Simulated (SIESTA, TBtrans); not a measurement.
# Green-function transport: 9 atomic layers of ZnS(001), S-terminated, between Fe(100) leads (relaxed at zero bias, lead layers held), part 3 of 3

A study of how the conductance of 9 atomic layers of ZnS(001), S-terminated, between Fe(100) leads (relaxed at zero bias, lead layers held) changes with the level of theory. The current runs along the third cell vector; the first and last atoms are layers of the leads.

SIESTA 5.4.2 and TBtrans 5.4.2; PBE, numerical atomic orbitals (DZP), PseudoDojo norm-conserving files converted to PSML; other levels are named step by step (the session's first sound run).

So far, conductance (G₀): step 5 (T(E) at 0 V, case PBE, DZP, periodic) 0.0325.

## (6) Self-consistent junction, 0 V, case basis SZP

This step: PBE, numerical atomic orbitals (SZP), PseudoDojo norm-conserving files converted to PSML; periodic run of the junction (SIESTA 5.4.2).

Changed here: basis SZP. A smaller basis is cheaper as a rule and a larger one more complete; the conductance shows what that is worth. The electrode was run again at this level first.

DEV.fdf reads:

```
SystemLabel DEV
NumberOfAtoms 43
NumberOfSpecies 3
%block ChemicalSpeciesLabel
  1 26 Fe
  2 16 S
  3 30 Zn
%endblock ChemicalSpeciesLabel
LatticeConstant 1.0 Ang
%block LatticeVectors
  4.002224 0.000000 0.000000
  0.000000 4.002224 0.000000
  0.000000 0.000000 35.989048
%endblock LatticeVectors
AtomicCoordinatesFormat Ang
%block AtomicCoordinatesAndAtomicSpecies
  0.000000 0.000000 0.707500 1
  2.001112 2.001112 0.707500 1
  2.001112 0.000000 2.122500 1
  0.000000 2.001112 2.122500 1
  0.000000 0.000000 3.537500 1
  2.001112 2.001112 3.537500 1
  2.001112 0.000000 4.952500 1
  0.000000 2.001112 4.952500 1
  0.000000 0.000000 6.367500 1
  2.001112 2.001112 6.367500 1
  2.001112 0.000000 7.782500 1
  0.000000 2.001112 7.782500 1
  -0.000000 -0.000000 9.189078 1
  2.001112 2.001112 9.187918 1
  2.001112 -0.000000 10.606039 1
  -0.000000 2.001112 10.664920 1
  0.000000 -0.000000 11.958782 2
  2.001112 -0.000000 13.400298 3
  2.001112 2.001112 14.674549 2
  0.000000 2.001112 15.979555 3
  0.000000 0.000000 17.285958 2
  2.001112 0.000000 18.591356 3
  2.001112 2.001112 19.898099 2
  -0.000000 2.001112 21.179946 3
  -0.000000 0.000000 22.612943 2
  2.001112 0.000000 23.898511 1
  -0.000000 2.001112 23.978711 1
  -0.000000 0.000000 25.386657 1
  2.001112 2.001112 25.387718 1
  2.001112 -0.000000 26.800288 1
  -0.000000 2.001112 26.801648 1
  0.000000 0.000000 28.206548 1
  2.001112 2.001112 28.206548 1
  2.001112 0.000000 29.621548 1
  0.000000 2.001112 29.621548 1
  0.000000 0.000000 31.036548 1
  2.001112 2.001112 31.036548 1
  2.001112 0.000000 32.451548 1
  0.000000 2.001112 32.451548 1
  0.000000 0.000000 33.866548 1
  2.001112 2.001112 33.866548 1
  2.001112 0.000000 35.281548 1
  0.000000 2.001112 35.281548 1
%endblock AtomicCoordinatesAndAtomicSpecies
%block DM.InitSpin
  1 2.50
  2 2.50
  3 2.50
  4 2.50
  5 2.50
  6 2.50
  7 2.50
  8 2.50
  9 2.50
  10 2.50
  11 2.50
  12 2.50
  13 2.50
  14 2.50
  15 2.50
  16 2.50
  26 2.50
  27 2.50
  28 2.50
  29 2.50
  30 2.50
  31 2.50
  32 2.50
  33 2.50
  34 2.50
  35 2.50
  36 2.50
  37 2.50
  38 2.50
  39 2.50
  40 2.50
  41 2.50
  42 2.50
  43 2.50
%endblock DM.InitSpin
XC.Functional GGA
XC.Authors PBE
PAO.BasisSize SZP
PAO.EnergyShift 0.01 Ry
PAO.SplitNorm 0.15
Mesh.Cutoff 300 Ry
ElectronicTemperature 300 K
Spin polarized
MaxSCFIterations 200
SCF.MustConverge true
SCF.DM.Tolerance 0.0001
SCF.H.Tolerance 0.001 eV
SCF.Mixer.Method Pulay
SCF.Mixer.Weight 0.05
SCF.Mixer.History 10
WriteMullikenPop 1
%block kgrid.MonkhorstPack
  6 0 0 0.0
  0 6 0 0.0
  0 0 2 0.0
%endblock kgrid.MonkhorstPack
%block TS.Elecs
  Left
  Right
%endblock TS.Elecs
%block TS.Elec.Left
  HS ELEC.TSHS
  DM-init bulk
  chemical-potential Left
  semi-inf-direction -A3
  electrode-position 1
  bulk true
  Eta 0.0001 eV
  Out-of-core true
  tbt.Out-of-core false
%endblock TS.Elec.Left
%block TS.Elec.Right
  HS ELEC.TSHS
  DM-init bulk
  chemical-potential Right
  semi-inf-direction +A3
  electrode-position end -1
  bulk true
  Eta 0.0001 eV
  Out-of-core true
  tbt.Out-of-core false
%endblock TS.Elec.Right
%block TS.ChemPots
  Left
  Right
%endblock TS.ChemPots
%block TS.ChemPot.Left
  mu V/2
  contour.eq
    begin
      C-Left
      T-Left
    end
%endblock TS.ChemPot.Left
%block TS.Contour.C-Left
  part circle
  from -150.0 eV + V/2 to -10 kT + V/2
  points 40
  method g-legendre
%endblock TS.Contour.C-Left
%block TS.Contour.T-Left
  part tail
  from prev to inf
  points 10
  method g-fermi
%endblock TS.Contour.T-Left
%block TS.ChemPot.Right
  mu -V/2
  contour.eq
    begin
      C-Right
      T-Right
    end
%endblock TS.ChemPot.Right
%block TS.Contour.C-Right
  part circle
  from -150.0 eV - V/2 to -10 kT - V/2
  points 40
  method g-legendre
%endblock TS.Contour.C-Right
%block TS.Contour.T-Right
  part tail
  from prev to inf
  points 10
  method g-fermi
%endblock TS.Contour.T-Right
TS.Elecs.Neglect.Principal true
TS.Contours.Eq.Pole 2.5 eV
%block TS.Contours.nEq
  neq
%endblock TS.Contours.nEq
%block TS.Contour.nEq.neq
  part line
  from -|V|/2 - 5 kT to |V|/2 + 5 kT
  delta 0.02 eV
  method mid-rule
%endblock TS.Contour.nEq.neq
Diag.ParallelOverK true
SaveElectrostaticPotential true
DM.UseSaveDM true
SolutionMethod diagon
TS.HS.Save true
```

Command:

```console
$ OMP_NUM_THREADS=1 mpirun -n 4 siesta DEV.fdf > szp.scf0.out
```

Output:

```text
[...]
initatomlists: Number of atoms, orbitals, and projectors:     43   539   774
siesta: k-grid: Number of k-points = 46
Attempting to read DM from file... Failed...
InitMesh: MESH = 48 x 48 x 384 = 884736
[...]
iscf     Eharris(eV)        E_KS(eV)     FreeEng(eV)     dDmax    Ef(eV) dHmax(eV)
[...]
scf:   64  -140154.194851  -140154.194849  -140154.283320  0.000009 -3.021926  0.001012
   scf:   65  -140154.194835  -140154.194842  -140154.283321  0.000014 -3.021968  0.001405
   scf:   66  -140154.194887  -140154.194864  -140154.283321  0.000108 -3.021899  0.001409
   scf:   67  -140154.194874  -140154.194869  -140154.283322  0.000049 -3.021894  0.000946
[...]
SCF Convergence by DM+H criterion
max |DM_out - DM_in|         :     0.0000494940
max |H_out - H_in|      (eV) :     0.0009457495
SCF cycle converged after 67 iterations
siesta:         Total = -140154.194869
siesta:         Fermi =      -3.021894
Job completed
```

Run time: 22 min. Hardware: 4 MPI ranks of Intel Xeon Platinum 8259CL at 2.50GHz (Skylake/Cascade Lake), shared host; peak memory 1.4 GiB.

This step gave:

| Item | Value |
| --- | --- |
| free energy | -140154.2833 eV |
| Fermi energy | -3.022 eV |
| orbitals | 539 |

Mulliken moment by element, in μB:

| element | atoms | mean | spread (r.m.s.) | least | largest |
| --- | --- | --- | --- | --- | --- |
| Fe | 34 | 2.21 | 0.16 | 2.10 | 2.74 |
| S | 5 | 0.01 | 0.01 | 0.00 | 0.02 |
| Zn | 4 | -0.01 | 0.00 | -0.01 | 0.00 |

The atoms farthest from the mean of their element:

| atom | x, y, z (Å) | Mulliken moment (μB) |
| --- | --- | --- |
| Fe26 | 2.00, 0.00, 23.90 | 2.74 |
| Fe16 | 0.00, 2.00, 10.66 | 2.72 |
| Fe27 | 0.00, 2.00, 23.98 | 2.46 |
| Fe15 | 2.00, 0.00, 10.61 | 2.46 |
| Fe29 | 2.00, 2.00, 25.39 | 2.37 |
| Fe14 | 2.00, 2.00, 9.19 | 2.35 |
| Fe28 | 0.00, 0.00, 25.39 | 2.33 |
| Fe33 | 2.00, 2.00, 28.21 | 2.10 |

The largest force on an atom between the electrode layers is 0.57 eV/Å.

## (7) Transmission at zero bias, case basis SZP

This step: PBE, numerical atomic orbitals (SZP), PseudoDojo norm-conserving files converted to PSML; Hamiltonian of the periodic cell between leads' self-energies (TBtrans 5.4.2).

TBT.fdf reads:

```
TS.Voltage 0 eV
TBT.HS DEV.TSHS
%block TBT.k
  12 0 0 0.0
  0 12 0 0.0
  0 0 1 0.0
%endblock TBT.k
%block TBT.Contour.line
  from -1.02 eV to 1.02 eV
  delta 0.04 eV
  method mid-rule
%endblock TBT.Contour.line
TBT.T.Bulk true
TBT.DOS.Gf true
TBT.T.Eig 0
TBT.Elecs.Eta 0.0001 eV
%include DEV.fdf
```

Command:

```console
$ OMP_NUM_THREADS=1 mpirun -n 4 tbtrans TBT.fdf > szp.tbt0.out
```

Output:

```text
[set-up: chosen lines alone; mixer, timer, moment and ruler lines and repeats of a warning are left out throughout]
                           *  WELCOME TO TBtrans  *
reinit: Reading from file TBT.fdf
reinit: System Label: DEV
tbt: Number of transport k-points = 74
tbt: Electronic temperature (reference)             =  300.0000 K
tbt: No applied bias
tbt:           >> Electrodes <<
tbt: >> Left
tbt:   Chemical shift                               =    0.000000 eV
tbt:   Electronic temperature                       =  300.000000 K
[...]
Right principal cell is perfect!
Region (19): [A]-device
  [ 13 -- 31 ]
  [ 1 -- 12 ]
  [ 13 -- 18 ]
  [ 32 -- 43 ]
  [ 25 -- 31 ]
Region (4): [TRI] device region
tbt: [memory] sum of electrode and sparse: 12.351 MB
tbt: Estimated file size of DEV.TBT_UP.nc: 7.812 MB
[...]
Currents (ensure entire Fermi function window):
Left -> Right, V [V] / I [A]:  0.00000     V /  0.00000     A
Left -> Right, V [V] / P [W]:  0.00000     V /  0.00000     W
[...]
tbt: Estimated file size of DEV.TBT_DN.nc: 7.812 MB
[...]
Currents (ensure entire Fermi function window):
Left -> Right, V [V] / I [A]:  0.00000     V /  0.00000     A
Left -> Right, V [V] / P [W]:  0.00000     V /  0.00000     W
```

It took 10 min on 4 MPI ranks; peak memory 0.29 GiB.

Numbers from this step:

* transmission of spin up: 7.08e-4
* transmission of spin down: 0.009971
* open channels, spin up: 4.435
* open channels, spin down: 1.374
* conductance: 0.006595 G₀
* conductance per area: 3.19e12 S/m²

Each spin. Table of transmission by energy, zero at the Fermi level:

| energy (eV) | up | down |
| --- | --- | --- |
| -1.000 | 3.8e-4 | 5.2e-4 |
| -0.920 | 0.00144 | 6.1e-4 |
| -0.800 | 8.4e-4 | 5.6e-4 |
| -0.720 | 0.00139 | 5.6e-4 |
| -0.600 | 7.2e-4 | 6.0e-4 |
| -0.520 | 6.5e-4 | 5.6e-4 |
| -0.440 | 6.6e-4 | 5.1e-4 |
| -0.320 | 0.00325 | 9.9e-4 |
| -0.240 | 6.7e-4 | 8.1e-4 |
| -0.160 | 9.4e-4 | 7.7e-4 |
| -0.120 | 9.6e-4 | 0.00511 |
| -0.040 | 6.9e-4 | 0.0456 |
| 0.000 | 7.1e-4 | 0.00997 |
| 0.040 | 7.0e-4 | 0.00369 |
| 0.160 | 8.1e-4 | 0.00218 |
| 0.200 | 9.7e-4 | 0.00130 |
| 0.240 | 6.6e-4 | 8.7e-4 |
| 0.320 | 7.5e-4 | 0.00140 |
| 0.440 | 0.00112 | 0.00723 |
| 0.520 | 0.00121 | 0.00518 |
| 0.600 | 0.00122 | 9.7e-4 |
| 0.720 | 0.00152 | 2.2e-4 |
| 0.800 | 0.00185 | 1.7e-4 |
| 0.920 | 0.00276 | 2.8e-4 |
| 1.000 | 0.00386 | 3.6e-4 |

The conductance is 0.00660 G0, 0.20 times that of the case PBE, DZP, periodic. That is a thermal mean; T at the Fermi level itself gives 0.00534 G0, and T(E) is not smooth near it. One point of the energy grid, at -0.04 eV, carries about 65 % of the thermally weighted sum, so the grid doesn't resolve T(E) there and the value is uncertain. Per area that is a resistance of 0.313 Ω µm².

## (8) The ladder of levels

This step: transmission of one junction over levels of basis, functional and code, with cost (SIESTA post-processed).

The levels are set side by side. They share one geometry, unless a row names other leads, so they differ by the settings that each row names.

Times from shared hosts. Ladder, by row:

| level | program | T at E_F, sum over listed spins | conductance (G0) | r.m.s. of T(E) from the first row | core-minutes, all zero-bias steps |
| --- | --- | --- | --- | --- | --- |
| PBE, DZP, periodic | TBtrans | 0.07691 | 0.03249 | 0 | 452 |
| basis SZP | TBtrans | 0.01068 | 0.006595 | 0.06414 | 132.7 |

1e-10 stands for smaller values and for energies where a level's lead has no channel. Transmission against energy, zero at the Fermi level:

| energy (eV) | PBE, DZP, periodic | basis SZP |
| --- | --- | --- |
| -1.000 | 0.0122 | 9.0e-4 |
| -0.920 | 0.00590 | 0.00204 |
| -0.800 | 0.0115 | 0.00140 |
| -0.720 | 0.0123 | 0.00195 |
| -0.600 | 0.0142 | 0.00132 |
| -0.520 | 0.0157 | 0.00122 |
| -0.440 | 0.0174 | 0.00117 |
| -0.320 | 0.0210 | 0.00425 |
| -0.280 | 0.0405 | 0.00123 |
| -0.240 | 0.0267 | 0.00148 |
| -0.160 | 0.0570 | 0.00172 |
| -0.040 | 0.0408 | 0.0463 |
| 0.000 | 0.0769 | 0.0107 |
| 0.040 | 0.0817 | 0.00439 |
| 0.160 | 0.0586 | 0.00300 |
| 0.240 | 0.0970 | 0.00154 |
| 0.320 | 0.109 | 0.00215 |
| 0.360 | 0.157 | 0.00356 |
| 0.440 | 0.0757 | 0.00834 |
| 0.520 | 0.0646 | 0.00639 |
| 0.600 | 0.0681 | 0.00219 |
| 0.720 | 0.0730 | 0.00174 |
| 0.800 | 0.0791 | 0.00203 |
| 0.920 | 0.112 | 0.00304 |
| 1.000 | 0.144 | 0.00422 |

## (9) Results

- conductance, PBE, DZP, periodic: 0.0325 G₀
- conductance, basis SZP: 0.00660 G₀
- largest force component left on a free atom in the relaxation shown, at its settings: 0.0916 eV/Å

In words: The conductance is 0.0325 G0 by PBE, DZP, periodic and spans 0.00660 (basis SZP) to 0.0325 G0 (PBE, DZP, periodic) over the 2 levels of the ladder counted here; side tests aren't counted. So the choice decides the result. In the case PBE, DZP, periodic the junction passes 1.1 % of what the lead's channels allow. Its spin polarisation (up − down)/(up + down) at the Fermi level is -18 %, and it runs from -22 to 50 % within 0.08 eV. Among rungs that give a conductance the cost spans 133 to 452 core-minutes on shared hosts, where costs within about 30 % count as alike and the number of cycles enters too; no other level comes within 10 % of the conductance by PBE, DZP, periodic. In the case basis SZP T(E), summed over spins, doesn't run one way near the Fermi level; it lies from 0.0027 to 0.046 within 0.08 eV. The transverse mesh and the energy step were not refined, so the conductance is not shown to be converged. The barrier is strained to the lead's lattice, with one termination and registry; semilocal functionals give it too small a gap. Of the session's 8 records, 1 is not shown: repeated electrode runs and relaxations, cycles of the same form as earlier ones, some side tests of settings, or summaries that rest on unsound runs.

[Logs are printed without paths, hosts, clocks, repeated set-up lines and the standing remarks that a program may print on its own settings, such as how far it seeks lower states.]

[Hosts, paths, dates, database ids (printed as entryN), source tags and the programs' standing remarks are cut or masked in the printed files.]

[The hand estimate by Mott's formula is printed only where it lies within 25 % of the full integral.]
